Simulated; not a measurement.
# The MXene Zr3N2 with F ends: bands and core levels, part 3 of 4

What would XPS and angle-resolved spectra of the MXene Zr3N2 with F ends look like?

DFT, PBE, plane-wave PAW, default files, scalar-relativistic.

So far: Starting point; Relaxing the atoms; Bands by layer.

### 3. Bands by layer (continued)

The intensity has structure finer than the step of the table below, so its rows give means over 1 eV, whole bins alone (the curve runs from -30.0 to 1.43 eV). Peaks (eV: height): F K -7.7: 99.7; F K, E along x -7.7: 95.9; F K, E along y -7.7: 95.9; F K, E along z -7.7: 107; Zr L-beta2 -15.4: 19.8, -5.4: 99.9, -0.7: 92.0.

Shapes are the site's partial DOS without matrix elements, which overweights lines from ligand s bands. Table of intensity by emission energy less the core level's binding energy, zero at the Fermi level; means over each step; 7 of 9 lines; values in % of the unpolarised maximum:

| emission energy less the core level's binding energy (eV) | F K | F K, E along x | F K, E along y | F K, E along z | Zr L-beta2 | N K | N K, E along x |
| --- | --- | --- | --- | --- | --- | --- | --- |
| -29 | 0.235 | 0.195 | 0.195 | 0.317 | 3.86 | 1.01 | 1.05 |
| -28 | 0.262 | 0.268 | 0.268 | 0.249 | 4.60 | 1.45 | 1.48 |
| -27 | 0.135 | 0.142 | 0.142 | 0.122 | 4.43 | 0.765 | 0.760 |
| -26 | 0.0871 | 0.0818 | 0.0818 | 0.0979 | 4.68 | 0.301 | 0.302 |
| -25 | 0.0737 | 0.0678 | 0.0678 | 0.0855 | 4.12 | 0.164 | 0.165 |
| -24 | 0.0680 | 0.0665 | 0.0665 | 0.0712 | 2.81 | 0.104 | 0.105 |
| -23 | 0.0706 | 0.0703 | 0.0703 | 0.0713 | 2.13 | 0.0808 | 0.0813 |
| -22 | 0.0773 | 0.0775 | 0.0775 | 0.0769 | 1.95 | 0.0714 | 0.0718 |
| -21 | 0.0871 | 0.0876 | 0.0876 | 0.0860 | 2.05 | 0.0686 | 0.0689 |
| -20 | 0.100 | 0.101 | 0.101 | 0.0986 | 2.41 | 0.0700 | 0.0702 |
| -19 | 0.118 | 0.119 | 0.119 | 0.115 | 3.14 | 0.0747 | 0.0748 |
| -18 | 0.141 | 0.143 | 0.143 | 0.138 | 4.71 | 0.0829 | 0.0830 |
| -17 | 0.174 | 0.176 | 0.176 | 0.170 | 8.46 | 0.0965 | 0.0966 |
| -16 | 0.229 | 0.231 | 0.231 | 0.224 | 16.1 | 0.126 | 0.127 |
| -15 | 0.297 | 0.300 | 0.300 | 0.289 | 18.0 | 0.157 | 0.154 |
| -14 | 0.377 | 0.383 | 0.383 | 0.363 | 11.0 | 0.168 | 0.167 |
| -13 | 0.529 | 0.541 | 0.541 | 0.506 | 7.53 | 0.211 | 0.210 |
| -12 | 0.810 | 0.832 | 0.832 | 0.767 | 7.20 | 0.284 | 0.283 |
| -11 | 1.41 | 1.45 | 1.45 | 1.31 | 8.95 | 0.413 | 0.411 |
| -10 | 3.09 | 3.25 | 3.25 | 2.78 | 13.9 | 0.685 | 0.678 |
| -9 | 13.3 | 14.8 | 14.8 | 10.4 | 27.5 | 1.79 | 1.74 |
| -8 | 73.4 | 74.0 | 74.0 | 72.0 | 50.9 | 6.90 | 6.57 |
| -7 | 40.4 | 39.8 | 39.8 | 41.6 | 62.4 | 15.0 | 15.8 |
| -6 | 9.59 | 8.69 | 8.69 | 11.4 | 83.7 | 46.0 | 47.0 |
| -5 | 6.05 | 5.37 | 5.37 | 7.43 | 91.9 | 76.8 | 73.2 |
| -4 | 1.89 | 1.85 | 1.85 | 1.97 | 58.8 | 13.9 | 15.7 |
| -3 | 1.07 | 0.952 | 0.952 | 1.31 | 55.2 | 2.76 | 3.00 |
| -2 | 1.02 | 0.842 | 0.842 | 1.37 | 70.1 | 2.47 | 2.97 |
| -1 | 1.17 | 0.958 | 0.958 | 1.58 | 87.4 | 4.16 | 4.02 |
| 0 | 0.881 | 0.762 | 0.762 | 1.04 | 66.9 | 3.14 | 2.45 |

Sums over each group's atoms; left-over states aren't shared out by site. Site centres, by row:

| group | element | shell | occupied states | centre of occupied part (eV) | centre up to the window's top (eV) |
| --- | --- | --- | --- | --- | --- |
| layer 1 | F | 2s | 1.883 | -25.62 | -25.5 |
| layer 1 | F | 2p | 5.575 | -7.601 | -7.468 |
| layer 2 | Zr | 5s | 0.3808 | -13.61 | -12.39 |
| layer 2 | Zr | 4p | 5.555 | -28.31 | -28.31 |
| layer 2 | Zr | 5p | 0.4186 | -19.35 | -19.24 |
| layer 2 | Zr | 4d | 2.797 | -5.713 | -3.436 |
| layer 3 | N | 2s | 1.48 | -15.59 | -15.53 |
| layer 3 | N | 2p | 4.14 | -5.883 | -5.667 |
| inner group | Zr | 5s | 0.4203 | -12.36 | -12.15 |
| inner group | Zr | 4p | 5.762 | -27.69 | -27.69 |
| inner group | Zr | 5p | 0.2151 | -9.842 | -9.785 |
| inner group | Zr | 4d | 2.95 | -5.493 | -4.575 |
| inner group | N | 2s | 1.48 | -15.59 | -15.53 |
| inner group | N | 2p | 4.14 | -5.883 | -5.667 |
| other layers | Zr | 5s | 0.3808 | -13.61 | -12.39 |
| other layers | Zr | 4p | 5.555 | -28.31 | -28.31 |
| other layers | Zr | 5p | 0.4186 | -19.35 | -19.24 |
| other layers | Zr | 4d | 2.797 | -5.713 | -3.436 |
| other layers | F | 2s | 1.883 | -25.62 | -25.5 |
| other layers | F | 2p | 5.575 | -7.601 | -7.468 |

Window up to 1.4 eV. Shell moments, by row:

| element | shell | occupied states an atom | centre of occupied part (eV) | rms width of occupied part (eV) | centre up to the window's top (eV) | rms width up to the window's top (eV) |
| --- | --- | --- | --- | --- | --- | --- |
| F | 2s | 1.883 | -25.62 | 2.623 | -25.5 | 3.158 |
| F | 2p | 5.575 | -7.601 | 1.809 | -7.468 | 2.075 |
| Zr | 5s | 0.394 | -13.17 | 7.894 | -12.31 | 8.368 |
| Zr | 4p | 5.624 | -28.1 | 0.4661 | -28.1 | 0.4661 |
| Zr | 5p | 0.3507 | -17.41 | 8.768 | -17.31 | 8.846 |
| Zr | 4d | 2.848 | -5.637 | 5.695 | -3.762 | 5.59 |
| N | 2s | 1.48 | -15.59 | 2.964 | -15.53 | 3.121 |
| N | 2p | 4.14 | -5.883 | 3.837 | -5.667 | 3.95 |

The spectra weight each projected shell by its atomic cross section (Dirac–Hartree–Slater) and angular factor, for unpolarised light with the analyser at 45° from the beam. Broadening, on top of any smearing of the DOS itself: a Gaussian of 0.1 eV and a Lorentzian of 0.1 eV plus 0.05 times the binding energy (full widths), Fermi edge at 300 K. Each atom is damped by exp[−depth/(λ cos θ)], θ = 45° from the normal, λ from the universal curve. Curves are cut 10 eV under the photon energy, above any shell that the free atom's threshold puts out of reach, or at the lower edge of the window: 11.2 eV at 21.2 eV, 30 eV at 150 eV, 30 eV at 1486.7 eV, 30 eV at 5950 eV and 30 eV at 8047.8 eV. Dipole terms alone, which is rough above 3 keV; no background, satellites or final-state effects.

Share of each shell in the spectrum's area (%), by photon energy:

| shell | 21.2 eV | 150 eV | 1486.7 eV | 5950 eV | 8047.8 eV |
| --- | --- | --- | --- | --- | --- |
| F 2s | 0.0 | 13.9 | 9.9 | 6.9 | 6.5 |
| F 2p | 28.1 | 43.6 | 3.4 | 0.6 | 0.5 |
| Zr 4p | 0.0 | 18.6 | 71.6 | 85.9 | 87.2 |
| Zr 4d | 46.9 | 9.3 | 10.6 | 3.2 | 2.4 |
| N 2s | 0.0 | 6.0 | 3.2 | 1.9 | 1.8 |
| N 2p | 24.9 | 8.4 | 0.6 | 0.1 | 0.1 |

Regions along c: top from 12.7 to 18.8 Å, middle from 10.5 to 11.8 Å. The top region's edge passes close to a layer, so the weights are only a guide.

States with weight above 0.08 nearest the zero at K of the zone, within the window kept, -8.0 to 1.7 eV (levels that the program groups as degenerate share a row):

| E (eV) | weight, total | weight, top | weight, middle |
| --- | --- | --- | --- |
| -7.50 | 1.00 | 0.50 | 0.00 |
| -7.50 | 1.00 | 0.50 | 0.00 |
| -6.57 | 1.00 | 0.21 | 0.05 |
| -5.62 | 2.00 | 0.31 | 0.22 |
| -5.38 | 1.00 | 0.24 | 0.04 |
| -5.25 | 2.00 | 0.45 | 0.45 |
| 0.06 | 2.00 | 0.61 | 0.43 |
| 0.27 | 1.00 | 0.31 | 0.13 |
| 0.91 | 1.00 | 0.45 | 0.01 |
| 1.15 | 2.00 | 0.83 | 0.06 |

States with weight above 0.08 nearest the zero at Γ of the zone, within the window kept, -8.0 to 1.7 eV (levels that the program groups as degenerate share a row):

| E (eV) | weight, total | weight, top | weight, middle |
| --- | --- | --- | --- |
| -6.60 | 1.00 | 0.33 | 0.19 |
| -5.46 | 2.00 | 0.36 | 0.29 |
| -4.83 | 1.00 | 0.30 | 0.07 |
| -4.34 | 2.00 | 0.49 | 0.04 |
| -0.48 | 1.00 | 0.21 | 0.27 |
| -0.47 | 2.00 | 0.51 | 0.61 |
| 0.60 | 1.00 | 0.35 | 0.07 |
| 0.70 | 2.00 | 0.90 | 0.01 |
| 1.36 | 1.00 | 0.41 | 0.05 |
| 1.68 | 1.00 | 0.34 | 0.07 |

States with weight above 0.08 nearest the zero at M of the zone, within the window kept, -8.0 to 1.7 eV (levels that the program groups as degenerate share a row):

| E (eV) | weight, total | weight, top | weight, middle |
| --- | --- | --- | --- |
| -7.54 | 1.00 | 0.49 | 0.00 |
| -6.74 | 1.00 | 0.23 | 0.11 |
| -5.64 | 1.00 | 0.24 | 0.20 |
| -5.47 | 1.00 | 0.17 | 0.09 |
| -5.36 | 1.00 | 0.21 | 0.07 |
| -4.83 | 1.00 | 0.28 | 0.14 |
| -4.39 | 1.00 | 0.20 | 0.04 |
| -3.25 | 1.00 | 0.24 | 0.27 |
| -0.71 | 1.00 | 0.36 | 0.03 |
| 1.68 | 1.00 | 0.29 | 0.20 |

The largest force component on a free atom is 0.000 eV/Å, so the atoms are at rest for these settings too. At the Fermi level the DOS is 1.86 states/eV a cell, and on the broadened curves Zr 4d holds 83 % of the total there.

### 4. Core levels by total-energy differences

System of this step: Zr3N2F2. The cell holds 28 atoms: 8 F, 12 Zr and 8 N. Cell: a = 6.483 Å, b = 6.483 Å, c = 22.300 Å, α = 90.0°, β = 90.0°, γ = 120.0°. It derives from Zr3N2. How the cell was made: MXene sheet; termination: F; lattice typed at the start. Regions: L1, 4 atoms (4 F); L2, 4 atoms (4 Zr); L3, 4 atoms (4 N); in, 8 atoms (4 Zr and 4 N); rest, 8 atoms (4 Zr and 4 F). Vacuum lies along c.

XPS shifts tell sites apart. Each chosen atom gets a core hole in a self-consistent pass of its own, in a cell repeated 2×2×1 to part the hole from its images.

The input, input.yaml:

```yaml
crystal:
  lattice:
    - [6.482557353, 0.0, 0.0]
    - [-3.2412786765, 5.6140593492, 0.0]
    - [0.0, 0.0, 22.3]
  atoms:
    - { symbol: F, position: [0.3333333333, 0.1666666667, 0.6756547391] }
    - { symbol: F, position: [0.3333333333, 0.6666666667, 0.6756547391] }
    - { symbol: F, position: [0.8333333333, 0.1666666667, 0.6756547391] }
    - { symbol: F, position: [0.8333333333, 0.6666666667, 0.6756547391] }
    - { symbol: Zr, position: [0.1666666667, 0.3333333333, 0.6146369703] }
    - { symbol: Zr, position: [0.1666666667, 0.8333333333, 0.6146369703] }
    - { symbol: Zr, position: [0.6666666667, 0.3333333333, 0.6146369703] }
    - { symbol: Zr, position: [0.6666666667, 0.8333333333, 0.6146369703] }
    - { symbol: "N", position: [0.0, 0.0, 0.5608750038] }
    - { symbol: "N", position: [0.0, 0.5, 0.5608750038] }
    - { symbol: "N", position: [0.5, 0.0, 0.5608750038] }
    - { symbol: "N", position: [0.5, 0.5, 0.5608750038] }
    - { symbol: Zr, position: [0.3333333333, 0.1666666667, 0.5] }
    - { symbol: Zr, position: [0.3333333333, 0.6666666667, 0.5] }
    - { symbol: Zr, position: [0.8333333333, 0.1666666667, 0.5] }
    - { symbol: Zr, position: [0.8333333333, 0.6666666667, 0.5] }
    - { symbol: "N", position: [0.1666666667, 0.3333333333, 0.4391249962] }
    - { symbol: "N", position: [0.1666666667, 0.8333333333, 0.4391249962] }
    - { symbol: "N", position: [0.6666666667, 0.3333333333, 0.4391249962] }
    - { symbol: "N", position: [0.6666666667, 0.8333333333, 0.4391249962] }
    - { symbol: Zr, position: [0.0, 0.0, 0.3853630297] }
    - { symbol: Zr, position: [0.0, 0.5, 0.3853630297] }
    - { symbol: Zr, position: [0.5, 0.0, 0.3853630297] }
    - { symbol: Zr, position: [0.5, 0.5, 0.3853630297] }
    - { symbol: F, position: [0.3333333333, 0.1666666667, 0.3243452609] }
    - { symbol: F, position: [0.3333333333, 0.6666666667, 0.3243452609] }
    - { symbol: F, position: [0.8333333333, 0.1666666667, 0.3243452609] }
    - { symbol: F, position: [0.8333333333, 0.6666666667, 0.3243452609] }
kpoints:
  mp_grid: { grid: [6, 6, 1] }
scf:
  occupations: { method: fermi_dirac, width: 0.05 }
  n_extra_bands: 8
hamiltonian:
  xc: pbe
  pseudopotentials: { kind: paw }
output:
  forces: true
  write_potential: true
  volumetric_format: []
  core_levels:
    shells: { F: "1s", "N": "1s", Zr: "3d" }
    counted_from: fermi_level
    add_spin: false
```

Run with:

```sh
> dft run input.yaml --threads 4 --pin off --max-ram 6144MiB --backend cpu --events-out ev --progress --plain --runs-dir out
```

Numbers of over 12 decimals in the logs are rounded to 6 here.

Output:

```text
[...]
Crystal: 28 atoms, lattice volume = 811.574 Å³
Basis set: ecut = 420 eV, 15783 PW (Γ), exchange–correlation on 90×90×300 points (8 copies of the dense FFT grid, shifted against one another)
Bands: 128, of which v1, the nominal top of the filled ones, is band 120 counted from 1 (119 counted from 0)
Symmetry: 48 space group operations
[...]
k-points: 7 of 36
[...]
SCF iter   1: F=—  HF=-59784.963198 eV  |F-HF|=—  |Δ(HF+E_count)|=         —  Δρ=3.95e-3  dr2=5.99e-1  ethr=1.77e-3  ⟨swp⟩=8.0  Hψ=4345  notcnv=0
[...]
SCF iter   8: F=-59784.893412 eV  HF=-59784.893412 eV  |F-HF|=5.89e-8  |Δ(HF+E_count)|=   4.60e-7  Δρ=1.91e-6  dr2=3.43e-8  ethr=4.17e-11  ⟨swp⟩=15.6  Hψ=8200  notcnv=0
SCF 1 converged in 8 iterations: F = -59784.893412 eV  dr2 = 3.43e-8
[...]
── core hole 1/4: 1s of F 0 ──
── 1s of F 0: 685.128 eV over the cell without the hole, in 13 iterations ──
── core hole 2/4: 3d of Zr 4 ──
── 3d of Zr 4: 179.065 eV over the cell without the hole, in 11 iterations ──
── core hole 3/4: 1s of N 8 ──
── 1s of N 8: 397.127 eV over the cell without the hole, in 11 iterations ──
── core hole 4/4: 3d of Zr 12 ──
── 3d of Zr 12: 178.880 eV over the cell without the hole, in 11 iterations ──
SCF converged after 8 iterations
Free energy (F): -59784.893412 eV
[...]
Internal energy: -59784.835110 eV  (E = F + TS)
E sigma→0 (E₀):  -59784.864261 eV
Entropy (-TS):   -0.058302 eV (-2.082 meV/atom)
Fermi energy:    4.594167 eV
[...]
--- Forces (eV/Å), atoms counted from 1 ---
  atom   1  F     -0.00000000    -0.00000000     0.00019123
  atom   2  F     -0.00000000    -0.00000000     0.00019123
  atom   3  F      0.00000000    -0.00000000     0.00019123
  atom   4  F     -0.00000000    -0.00000000     0.00019123
  atom   5  Zr    -0.00000000     0.00000000     0.00024525
  atom   6  Zr    -0.00000000     0.00000000     0.00024525
  atom   7  Zr     0.00000000     0.00000000     0.00024525
  atom   8  Zr     0.00000000     0.00000000     0.00024525
  atom   9  N     -0.00000000    -0.00000000    -0.00015684
  atom  10  N      0.00000000    -0.00000000    -0.00015684
  atom  11  N     -0.00000000    -0.00000000    -0.00015684
  atom  12  N      0.00000000    -0.00000000    -0.00015684
  atom  13  Zr     0.00000000    -0.00000000    -0.00000000
  atom  14  Zr     0.00000000     0.00000000     0.00000000
  atom  15  Zr     0.00000000    -0.00000000     0.00000000
  atom  16  Zr     0.00000000    -0.00000000     0.00000000
  atom  17  N      0.00000000     0.00000000     0.00015684
  atom  18  N     -0.00000000     0.00000000     0.00015684
  atom  19  N     -0.00000000     0.00000000     0.00015684
  atom  20  N     -0.00000000     0.00000000     0.00015684
  atom  21  Zr    -0.00000000    -0.00000000    -0.00024525
  atom  22  Zr    -0.00000000    -0.00000000    -0.00024525
  atom  23  Zr    -0.00000000    -0.00000000    -0.00024525
  atom  24  Zr    -0.00000000    -0.00000000    -0.00024525
  atom  25  F      0.00000000     0.00000000    -0.00019123
  atom  26  F     -0.00000000     0.00000000    -0.00019123
  atom  27  F     -0.00000000     0.00000000    -0.00019123
  atom  28  F     -0.00000000     0.00000000    -0.00019123
  max |Σ_I F_I| component: 3.83e-18 eV/Å
--- Band table (eV; the first three rows and the last of 7) ---
  k-point 0: bands = [... 116 lower, 3.8842, 3.8842, 4.1117, 4.1272, 4.1272, 5.1981, 5.2958, 5.2958, ... 4 higher]
  k-point 1: bands = [... 116 lower, 3.9346, 4.0118, 4.0118, 4.1830, 4.2828, 5.0644, 5.3749, 5.3848, ... 4 higher]
  k-point 2: bands = [... 116 lower, 4.0816, 4.3142, 4.3639, 4.3639, 4.7297, 4.8834, 5.0236, 5.0236, ... 4 higher]
  k-point 6: bands = [... 116 lower, 3.4079, 3.4079, 4.6578, 4.6578, 4.7527, 4.7527, 4.7527, 4.8628, ... 4 higher]
--- Core levels from the Fermi level (as output.core_levels.counted_from types it; a hole's nearest image at 6.5 Å) ---
  the holes have no spin, as output.core_levels.add_spin types it
  atom         alike  shell      binding/eV   shift/eV difference/eV images/eV   SCF
  F 0              8     1s         685.128     +0.000       685.128         –    13
  Zr 4             8     3d         179.065     +0.000       179.065         –    11
  N 8              8     1s         397.127     +0.000       397.127         –    11
  Zr 12            4     3d         178.880     -0.185       178.880         –    11
  the dataset of F with a 1s hole: scattering error 0.016 eV (0.001 eV in the local channel); free atom: scalar-relativistic, large and small components
  the dataset of Zr with a 3d hole: scattering error 0.000 eV; free atom: scalar-relativistic, large and small components
  the two lines of Zr's 3d: 3d3/2 +1.430 eV and 3d5/2 -0.953 eV off its levels, 2 : 3 in strength
  the dataset of N with a 1s hole: scattering error 0.002 eV (0.002 eV in the local channel); free atom: scalar-relativistic, large and small components
```

It took 2.1 min on 4 threads of Arm Neoverse V2, shared host; peak memory 3 GiB; 8.2 min of CPU time.

This step gave:

```yaml
free_energy: -59784.8934 eV
energy_at_zero_smearing: -59784.8643 eV
smearing_term_ts: 0.05830 eV
symmetry_operations: 48
```

Levels are total-energy differences with one electron taken from the core. The electron goes to the Fermi level, so the difference is a binding energy from E_F. The hole's nearest image is 6.5 Å away, and the holes carry no spin, so absolute levels are rough.

| atom | region | shell | level (eV) | shift (eV) | potential at nucleus, shift (V) | j lines (eV) | doubts |
| --- | --- | --- | --- | --- | --- | --- | --- |
| F1 | layer 1 | 1s | 685.13 | - | +0.00 | - | - |
| Zr5 | layer 2 | 3d | 179.06 | +0.19 | +0.61 | 180.49 / 178.11 | - |
| N9 | layer 3 | 1s | 397.13 | - | +0.00 | - | - |
| Zr13 | inner group | 3d | 178.88 | +0.00 | +0.00 | 180.31 / 177.93 | - |

Levels of p, d and f shells are means over their two j lines, weighted by degeneracy; the splitting comes from the atom's own solve. Shifts count from the last listed atom of each element. A higher potential at the nucleus binds core electrons more tightly, so that column is a rough initial-state shift.

The Zr 3d lines of the listed atoms alone (other atoms of the cell aren't counted), as Gaussians 0.3 eV wide, no depth weighting. The intensity by Zr 3d level; read off at these points:

| Zr 3d level (eV) | intensity (%) |
| --- | --- |
| 177.250 | 0 |
| 177.500 | 0.241 |
| 177.750 | 26.1 |
| 178.000 | 99.4 |
| 178.250 | 38.9 |
| 178.500 | 0.633 |
| 178.750 | 2.5e-4 |
| 179.000 | 0 |
| 179.250 | 0 |
| 179.500 | 0 |
| 179.750 | 0.00299 |
| 180.000 | 2.34 |
| 180.250 | 45.8 |
| 180.410 | 66.7 |
| 180.500 | 57.5 |
| 180.750 | 6.01 |
| 181.000 | 0.0174 |
| 181.250 | 0 |

(Part 3 of 4 ends here.)

[Logs are printed without paths, hosts, clocks, repeated set-up lines and the standing remarks that a program may print on its own settings, such as how far it seeks lower states.]

[Hosts, paths, dates, database ids (printed as entryN), source tags and the programs' standing remarks are cut or masked in the printed files.]

[Maps of the electrostatic potential energy from the program leave out the sawtooth potential of an applied field or a dipole correction, so their vacuum need not be flat; work functions include it.]
